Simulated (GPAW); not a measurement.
**InP (honeycomb monolayer): G0W0 on several meshes in GPAW**

Aim: the GW shift of InP (honeycomb monolayer) against the k mesh.

Calculated with GPAW 26.7.0; LDA and many-body steps on it, plane waves.

**1. The starting structure**

The cell holds 2 atoms: 1 In and 1 P. Its edges and angles: a = 4.130 Å, b = 4.130 Å, c = 11.400 Å, α = 90.0°, β = 90.0°, γ = 120.0°. Vacuum lies along c.

Coordinates:

```xyz
2
Lattice="4.1299 0.0000 0.0000 -2.0650 3.5766 0.0000 0.0000 0.0000 11.4000" Properties=species:S:1:pos:R:3
In    0.0000    2.3844    5.4666
P     2.0650    1.1922    5.9338
```

The structure was relaxed with LDA. The runs that relaxed it are not among those shown.

**2. Empty states on the mesh, 6×6×1 mesh, 283 bands**

This step: GPAW 26.7.0; DFT, LDA, plane waves, PAW.

The sums over transitions need many empty states on a uniform mesh; this step solves for them.

run.py

```python
import json
import numpy as np
from gpaw.mpi import world
from gpaw import GPAW

calc = GPAW('gs.gpw').fixed_density(kpts={'size': (6, 6, 1), 'gamma': True},
    parallel={'domain': 1, 'band': 1},
    txt='nscf.txt')
calc.diagonalize_full_hamiltonian(nbands=283)
calc.write('full.gpw', mode='all')
res = {}
kpts = calc.get_ibz_k_points()
res['kpts'] = kpts
res['eigenvalues'] = [calc.get_eigenvalues(kpt=k) for k in range(len(kpts))]
res['n_electrons'] = calc.get_number_of_electrons()

if world.rank == 0:
    with open('result.json', 'w') as f:
        json.dump(res, f, default=lambda x: x.tolist())
```

Run with:

```bash
> mpirun -n 7 gpaw python run.py
```

Numbers of over 12 decimals in the logs are rounded to 6 here.

The program printed:

```text
Diagonalizing LCAO Hamiltonian
Converting LCAO to pw mode
convergence criteria:
- Maximum integral of absolute [eigenst]ate change: 4e-08 eV^2 / valence electron
maximum number of iterations: 100

SCF iterations
|iter     |     time |      energy | eigst |  dens |
|iter:   1|  |             | +0.99 |       |
|iter:   2|  |             | -0.01 |       |
|iter:   3|  |             | -0.72 |       |
[...]
|iter:   9|  |             | -6.29 |       |
|iter:  10|  |             | -7.12 |       |
|iter:  11|  |             | -7.89c|       |
SCF steps: 11
  __  _  _
 | _ |_)|_||  |
 |__||  | ||/\| - 26.7.0

Input parameters:
  mode=PW(ecut=450.000000),
  convergence={'density': 1e-06, 'bands': -3},
  gpts=array([21, 21, 56]),
  kpts=MonkhorstPack(size=(6, 6, 1), gamma=True),
  maxiter=100,
  nbands=16,
  occupations=Occupations(name='fermi-dirac', width=0.001, fixmagmom=False),
  parallel={'domain': 1, 'band': 1},
  xc=XC(name='LDA')
Matrix size: 3633x3633
# Writing to full.gpw (mode='all')
  [... matrices ...]

timing:  # [seconds]
  Total: 31.487  # ━━━━━━━━━━━━━━━━━━━━━━━━━━━━━━━━━━━━━━━━━━━━━━━━━━━━━━━━━━
```

It took 37 s on 7 MPI ranks of AMD EPYC 7R43, shared host; peak memory 7 GiB.

This step gave:

- gap: 1.194 eV
- k of the valence top: 0.3333, 0.3333, 0
- k of the conduction bottom: 0, 0, 0
- least direct gap: 1.350 eV
- k points computed: 7
- lowest point of the top converged band, above the valence top: 79.5499 eV

On this mesh the gap is 1.194 eV.

**3. 6×6×1**

Now the one-shot GW correction: screening in the RPA, then the self-energy of the levels asked for.

This step: G0W0 on LDA, plane waves, PAW.

run.py

```python
import json
import numpy as np
from gpaw.mpi import world
from gpaw.response.g0w0 import G0W0

gw = G0W0('full.gpw',
    filename='gw',
    kpts=[0, 4],
    bands=(7, 11),
    ecut=24,
    nbands=44,
    truncation='2D',
    integrate_gamma='sphere',
    q0_correction=True,
    frequencies={'type': 'nonlinear', 'domega0': 0.15, 'omega2': 15.0},
    eta=0.1,
    nblocksmax=True)
gw.calculate()
res = {mode: {k: v for k, v in r.items() if k != 'sigma_eskwn'}
       for mode, r in gw.all_results.items()}

if world.rank == 0:
    with open('result.json', 'w') as f:
        json.dump(res, f, default=lambda x: x.tolist())
```

Run with:

```bash
> mpirun -n 8 gpaw python run.py
```

The program printed:

```text
Using integrator: PointIntegrator
NonLinearFrequencyDescriptor(from 0.000 to 36.387 eV, 122 points)
Nonperiodic BCs:  [False False  True]
Using integrator: PointIntegrator
NonLinearFrequencyDescriptor(from 0.000 to 36.387 eV, 122 points)
Nonperiodic BCs:  [False False  True]
Applying analytical 2D correction to W:
    Evaluating Gamma point contribution to W on a 17x17x1 grid
  ___  _ _ _
 |   || | | |
 | | || | | |
 |__ ||_____|
 |___|

BZ k-points: Symmetries present (total): 6

  [... matrices ...]
36 k-points: 6 x 6 x 1 Monkhorst-Pack grid + [1/12,1/12,0.000000]
7 k-points in the irreducible part of the Brillouin zone
       k-points in crystal coordinates                weights
   0:     0.00000000    0.00000000    0.00000000          1/36
   1:     0.16666667    0.00000000    0.00000000          6/36
   2:     0.33333333   -0.16666667    0.00000000          6/36
   3:     0.33333333    0.00000000    0.00000000          6/36
   4:     0.33333333    0.33333333    0.00000000          2/36
   5:     0.50000000    0.33333333    0.00000000         12/36
   6:     0.50000000    0.50000000    0.00000000          3/36

Distributing spins, k-points and bands (1 x 2 x 4) over 2 processes
Number of blocks: 4

Quasi particle states:
k-points (IBZ indices): [0, 4]
Band range: (7, 11)
  [... matrices ...]
Computational parameters:
Plane wave cut-off: 24 eV
Number of bands: 44
Coulomb cutoff: 2D
Broadening: 0.1 eV

fxc modes: GW
Kernel: RPA
Using full-frequency real axis integration
Summing all q:

Calculating screened Coulomb potential
2D Coulomb truncation
NonLinearFrequencyDescriptor(from 0.000 to 36.387 eV, 122 points)
Removing empty qpoint cache files...

Calculating chi0 body with:
    Ground state adapter containing:
    Number of spins: 1
    Number of kpoints: 36
    Number of irreducible kpoints: 7
    Number of completely occupied states: 9
    Number of partially occupied states: 9
    Occupied states memory: 3.391479 M / cpu

    Linear response parametrization:
    q_c: [1.3877787807814457e-17, 1.3877787807814457e-17, 0.0]
    Number of frequency points: 122
    Planewave cutoff: 24.0
    Number of bands: 44
    Number of planewaves: 51
    Broadening (eta): 0.1
    comm.size: 8
    kncomm.size: 2
    blockcomm.size: 4

    Memory estimate of potentially large arrays:
        chi0_wGG: 1.210487 M / cpu
Integrating chi0 body.

Symmetries of q_c:
    Direct symmetries (Uq -> q): 6
    Indirect symmetries (TUq -> q): 6
In total 12 allowed symmetries.

  [... matrices ...]
7 groups of equivalent kpoints. 80.555556% reduction.

Integral kind: spectral function
Integrating chi0 head and wings.

Symmetries of q_c:
    Direct symmetries (Uq -> q): 6
    Indirect symmetries (TUq -> q): 6
In total 12 allowed symmetries.

  [... matrices ...]
7 groups of equivalent kpoints. 80.555556% reduction.

Integral kind: spectral function wings

Calculating chi0 body with:
    Ground state adapter containing:
    Number of spins: 1
    Number of kpoints: 36
    Number of irreducible kpoints: 7
    Number of completely occupied states: 9
    Number of partially occupied states: 9
[... the further q-points ...]

Results:
f:      Occupation numbers
eps:     KS-eigenvalues [eV]
vxc:     KS vxc [eV]
exx:     Exact exchange [eV]
sigma:   Self-energies [eV]
dsigma:  Self-energy derivatives
Z:       Renormalization factors
qp:      QP-energies [eV]

k-point 0 (0): (0.000, 0.000, 0.000)                GW
band       f     eps     vxc     exx   sigma  dsigma       Z      qp
                                                                   GW
   7   1.000  -2.657 -15.463 -16.998   1.695  -0.377   0.726  -2.541
   8   1.000  -2.657 -15.463 -16.998   1.695  -0.377   0.726  -2.541
   9   0.000  -1.307 -13.913  -9.840  -2.068  -0.362   0.734   0.165
  10   0.000   1.220  -6.666  -3.565  -2.098  -0.339   0.747   1.969

k-point 1 (4): (0.333, 0.333, 0.000)                GW
band       f     eps     vxc     exx   sigma  dsigma       Z      qp
                                                                   GW
   7   1.000  -5.631 -12.370 -15.181   2.615  -0.521   0.657  -5.760
   8   1.000  -2.501 -12.611 -14.402   1.654  -0.433   0.698  -2.597
   9   0.000  -0.384 -10.350  -6.453  -2.220  -0.385   0.722   0.826
  10   0.000   2.924  -7.673  -3.757  -2.779  -0.350   0.741   3.766
```

Elapsed: 15 s, on 8 MPI ranks; peak memory 2.4 GiB; 2 min of CPU time.

This step gave:

| Item | Value |
| --- | --- |
| G0W0 gap on the points computed | 2.706 eV |
| least direct G0W0 gap on the computed points | 2.706 eV |
| Z at the valence top | 0.7261 |
| Z at the conduction bottom | 0.7344 |
| starting gap on the mesh | 1.194 eV |
| k of the valence top | 0, 0, 0 |
| k of the conduction bottom | 0, 0, 0 |

The gap on the mesh goes from 1.19 eV to 2.71 eV, a correction of +1.51 eV.

**4. Empty states on the mesh, 9×9×1 mesh, 54 bands**

This step: DFT, LDA, plane waves, PAW.

run.py

```python
import json
import numpy as np
from gpaw.mpi import world
from gpaw import GPAW

calc = GPAW('gs.gpw').fixed_density(kpts={'size': (9, 9, 1), 'gamma': True},
    nbands=63,
    convergence={'bands': 54},
    txt='nscf.txt')
calc.write('full.gpw', mode='all')
res = {}
kpts = calc.get_ibz_k_points()
res['kpts'] = kpts
res['eigenvalues'] = [calc.get_eigenvalues(kpt=k) for k in range(len(kpts))]
res['n_electrons'] = calc.get_number_of_electrons()

if world.rank == 0:
    with open('result.json', 'w') as f:
        json.dump(res, f, default=lambda x: x.tolist())
```

Run with:

```bash
> mpirun -n 8 gpaw python run.py
```

The program printed:

```text
Diagonalizing LCAO Hamiltonian
Converting LCAO to pw mode
convergence criteria:
- Maximum integral of absolute [eigenst]ate change: 4e-08 eV^2 / valence electron
maximum number of iterations: 100

SCF iterations
|iter     |     time |      energy | eigst |  dens |
|iter:   1|  |             | +3.79 |       |
|iter:   2|  |             | +2.37 |       |
|iter:   3|  |             | +1.30 |       |
[...]
|iter:  10|  |             | -6.71 |       |
|iter:  11|  |             | -7.25 |       |
|iter:  12|  |             | -7.75c|       |
SCF steps: 12
  __  _  _
 | _ |_)|_||  |
 |__||  | ||/\| - 26.7.0

Input parameters:
  mode=PW(ecut=450.000000),
  convergence={'bands': 54},
  gpts=array([21, 21, 56]),
  kpts=MonkhorstPack(size=(9, 9, 1), gamma=True),
  maxiter=100,
  nbands=63,
  occupations=Occupations(name='fermi-dirac', width=0.001, fixmagmom=False),
  parallel={},
  xc=XC(name='LDA')
# Writing to full.gpw (mode='all')
  [... matrices ...]

timing:  # [seconds]
  Total: 0.136  # ━━━━━━━━━━━━━━━━━━━━━━━━━━━━━━━━━━━━━━━━━━━━━━━━━━━━━━━━━━━
```

Wall time 12 s (8 MPI ranks); peak memory 1.4 GiB; 90 s of CPU time.

Numbers from this step:

```yaml
gap: 1.194 eV
k_of_the_valence_top: 0.3333, 0.3333, 0
k_of_the_conduction_bottom: 0, 0, 0
least_direct_gap: 1.350 eV
k_points_computed: 12
lowest_point_of_the_top_converged_band_above_the_valence_top: 23.45 eV
```

On this mesh the gap is 1.194 eV.

**5. 9×9×1**

This step: G0W0 on LDA, plane waves, PAW.

run.py

```python
import json
import numpy as np
from gpaw.mpi import world
from gpaw.response.g0w0 import G0W0

gw = G0W0('full.gpw',
    filename='gw',
    kpts=[0, 6],
    bands=(7, 11),
    ecut=24,
    nbands=44,
    truncation='2D',
    integrate_gamma='sphere',
    q0_correction=True,
    frequencies={'type': 'nonlinear', 'domega0': 0.15, 'omega2': 15.0},
    eta=0.1,
    nblocksmax=True)
gw.calculate()
res = {mode: {k: v for k, v in r.items() if k != 'sigma_eskwn'}
       for mode, r in gw.all_results.items()}

if world.rank == 0:
    with open('result.json', 'w') as f:
        json.dump(res, f, default=lambda x: x.tolist())
```

Run with:

```bash
> mpirun -n 8 gpaw python run.py
```

The program printed:

```text
Using integrator: PointIntegrator
NonLinearFrequencyDescriptor(from 0.000 to 36.995 eV, 123 points)
Nonperiodic BCs:  [False False  True]
Using integrator: PointIntegrator
NonLinearFrequencyDescriptor(from 0.000 to 36.995 eV, 123 points)
Nonperiodic BCs:  [False False  True]
Applying analytical 2D correction to W:
    Evaluating Gamma point contribution to W on a 13x13x1 grid
  ___  _ _ _
 |   || | | |
 | | || | | |
 |__ ||_____|
 |___|

BZ k-points: Symmetries present (total): 6

  [... matrices ...]
81 k-points: 9 x 9 x 1 Monkhorst-Pack grid
12 k-points in the irreducible part of the Brillouin zone
       k-points in crystal coordinates                weights
   0:     0.00000000    0.00000000    0.00000000          1/81
   1:     0.11111111    0.00000000    0.00000000          6/81
   2:     0.22222222   -0.11111111    0.00000000          6/81
[...]
9:     0.44444444    0.00000000    0.00000000          6/81
          ...
  11:     0.44444444    0.44444444    0.00000000          6/81

Distributing spins, k-points and bands (1 x 2 x 4) over 2 processes
Number of blocks: 4

Quasi particle states:
k-points (IBZ indices): [0, 6]
Band range: (7, 11)
  [... matrices ...]
Computational parameters:
Plane wave cut-off: 24 eV
Number of bands: 44
Coulomb cutoff: 2D
Broadening: 0.1 eV

fxc modes: GW
Kernel: RPA
Using full-frequency real axis integration
Summing all q:

Calculating screened Coulomb potential
2D Coulomb truncation
NonLinearFrequencyDescriptor(from 0.000 to 36.995 eV, 123 points)
Removing empty qpoint cache files...

Calculating chi0 body with:
    Ground state adapter containing:
    Number of spins: 1
    Number of kpoints: 81
    Number of irreducible kpoints: 12
    Number of completely occupied states: 9
[...]
q_c: [0.0, 0.0, 0.0]
    Number of frequency points: 123
    Planewave cutoff: 24.0
    Number of bands: 44
    Number of planewaves: 51
    Broadening (eta): 0.1
    comm.size: 8
    kncomm.size: 2
    blockcomm.size: 4

    Memory estimate of potentially large arrays:
        chi0_wGG: 1.220409 M / cpu
Integrating chi0 body.

Symmetries of q_c:
    Direct symmetries (Uq -> q): 6
    Indirect symmetries (TUq -> q): 6
In total 12 allowed symmetries.

  [... matrices ...]
12 groups of equivalent kpoints. 85.185185% reduction.

Integral kind: spectral function
Integrating chi0 head and wings.

Symmetries of q_c:
    Direct symmetries (Uq -> q): 6
    Indirect symmetries (TUq -> q): 6
In total 12 allowed symmetries.

  [... matrices ...]
12 groups of equivalent kpoints. 85.185185% reduction.

Integral kind: spectral function wings

Calculating chi0 body with:
    Ground state adapter containing:
    Number of spins: 1
    Number of kpoints: 81
    Number of irreducible kpoints: 12
    Number of completely occupied states: 9
    Number of partially occupied states: 9
    Occupied states memory: 3.391479 M / cpu

[... the further q-points ...]

Results:
f:      Occupation numbers
eps:     KS-eigenvalues [eV]
vxc:     KS vxc [eV]
exx:     Exact exchange [eV]
sigma:   Self-energies [eV]
dsigma:  Self-energy derivatives
Z:       Renormalization factors
qp:      QP-energies [eV]

k-point 0 (0): (0.000, 0.000, 0.000)                GW
band       f     eps     vxc     exx   sigma  dsigma       Z      qp
                                                                   GW
   7   1.000  -2.657 -15.463 -16.913   1.637  -0.361   0.735  -2.519
   8   1.000  -2.657 -15.463 -16.913   1.637  -0.361   0.735  -2.519
   9   0.000  -1.307 -13.913  -9.971  -1.961  -0.329   0.753   0.184
[...]
k-point 1 (6): (0.333, 0.333, 0.000)                GW
band       f     eps     vxc     exx   sigma  dsigma       Z      qp
                                                                   GW
[...]
9   0.000  -0.384 -10.350  -6.455  -2.212  -0.368   0.731   0.846
  10   0.000   2.924  -7.673  -3.755  -2.773  -0.335   0.749   3.782
```

Wall time 44 s (8 MPI ranks); peak memory 3 GiB.

Numbers from this step:

* G0W0 gap on the points computed: 2.703 eV
* least direct G0W0 gap on the computed points: 2.703 eV
* Z at the valence top: 0.7345
* Z at the conduction bottom: 0.7525
* starting gap on the mesh: 1.194 eV
* k of the valence top: 0, 0, 0
* k of the conduction bottom: 0, 0, 0

Against G0W0 in GPAW (6×6×1 mesh, 44 bands, screening to 24 eV, full frequency, Hilbert transform), the gap moves by −0.003 eV.

**6. The runs together**

Times are wall times on 8 MPI ranks of AMD EPYC 7R43, shared host, good to a factor of about two.

```csv
run,mesh,bands,screening cutoff (eV),DFT gap (eV),gap on the mesh (eV),direct (eV),time
6×6×1,6×6×1,44,24,1.194,2.706,2.706,15 s
9×9×1,9×9×1,44,24,1.194,2.703,2.703,44 s
```

**7. Outcome**

| Item | Value |
| --- | --- |
| 6×6×1 | 2.706 eV |
| 9×9×1 | 2.703 eV |
| known limits | not at the basis limit; no spin-orbit coupling |

9×9×1: −0.003 eV against 6×6×1. Bands and cutoff are finite, so the gap is not at the basis limit. The miss can reach some tenths of an eV and take either sign; the mesh is an error of its own. These stock PAW sets were not made for GW. In the G0W0 runs levels were corrected at 2 k points alone, so a gap called «on the mesh» is the least over those, and an edge elsewhere would be missed. Mesh or cutoff lie under what a gap needs, so these runs test behaviour and cost; their gaps are not to be quoted. The many-body steps are scalar-relativistic: spin-orbit coupling is not in them.

[Paths, hosts, dates, memory and timing lines, banners, echoed tables and standing remarks are left out of the program output.]

[Logs are printed without paths, hosts, clocks, repeated set-up lines and the standing remarks that a program may print on its own settings, such as how far it seeks lower states.]

[Runs of the session that timed out or met a known fault of the program may be left out.]

[Hosts, paths, dates, database ids (printed as entryN), source tags and the programs' standing remarks are cut or masked in the printed files.]
